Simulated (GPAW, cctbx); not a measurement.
# PbS under hydrostatic strain (PBE): the mean inner potential

Strain changes the phase that electron holography measures. Question: does V₀ of PbS scale with the atom density n, as it must for free atoms?

PbS (Fm-3m, 8 atoms in the cube) is run at 7 fixed lattice constants; settings at the smallest: PBE, 600 eV, 7×7×7 k-points, Fermi–Dirac width 0.02 eV. All densities: GPAW, PBE, all-electron density rebuilt from PAW, static atoms, no spin–orbit coupling; “free” means superposed spherical PBE atoms. V₀ of the crystal comes from an unrelaxed slab of 16 atoms, normal [001] (PBE, 500 eV, 3×3×1 k-points, Fermi–Dirac width 0.02 eV).

```csv
a (Å),n (atoms per 100 Å³),V₀ free (V),V₀ crystal (V)
5.7696,4.165,18.28,16.85
5.8598,3.976,17.45,16.03
5.9379,3.821,16.77,15.40
6.0881,3.545,15.56,14.27
6.1663,3.412,14.98,13.73
6.2504,3.276,14.38,13.16
```

**Problem.** Fit V₀ of the crystal against n and predict it at a = 6.0100 Å.

Take x = n − 3.7. Least squares by hand for V₀ = A + B·x, n = 6: Σx = -0.0050, Σy = 89.440, Σx² = 0.59379, Σxy = 2.377. B = (nΣxy − ΣxΣy)/(nΣx² − (Σx)²) = 4.129, A = (Σy − BΣx)/n = 14.910. Residuals: +0.02, -0.02, -0.01, 0.00, +0.01, 0.00 V.

At x = -0.015 the line gives 14.85 V.

The withheld run gives 14.84 V: the line misses by +0.01 V, on a range of 3.69 V across the series. Its full row: a (Å) 6.0100, n (atoms per 100 Å³) 3.685, V₀ free (V) 16.18, V₀ crystal (V) 14.84.

Free atoms give V₀ ∝ n exactly (4.390 V per unit of n). The crystal follows n^1.02, close to proportion. Bonding and surfaces lower V₀ by 8 % at the largest cell and 8 % at the smallest. The slab's surface dipoles are part of these values.

Wall times in the study that this comes from, which may hold more runs than are used here (PbS), on shared hosts:

| program | run | level | atoms | k-mesh | cutoff | hardware | runs | wall time |
| --- | --- | --- | --- | --- | --- | --- | --- | --- |
| GPAW | SCF and density | PBE | 2 | 7×7×7 | 600 eV | 4 MPI ranks of Arm Neoverse N1 | 5 | 11 to 18 s each |
| cctbx | structure factors | – | – | – | – | 1 thread of Arm Neoverse N1 | 7 | 0.41 to 1 s each |
| GPAW | slab of the crystal | PBE | – | 3×3×1 | 500 eV | 4 MPI ranks of Arm Neoverse N1 | 7 | 91 s to 2 min each |
| GPAW | SCF and density | PBE | 2 | 6×6×6 | 600 eV | 4 MPI ranks of Arm Neoverse N1 | 2 | 9.4 to 9.5 s each |

Each time is that of one step. Some steps read the files of earlier runs, which need not all be listed here.

[Logs are printed without paths, hosts, clocks, repeated set-up lines and the standing remarks that a program may print on its own settings, such as how far it seeks lower states.]
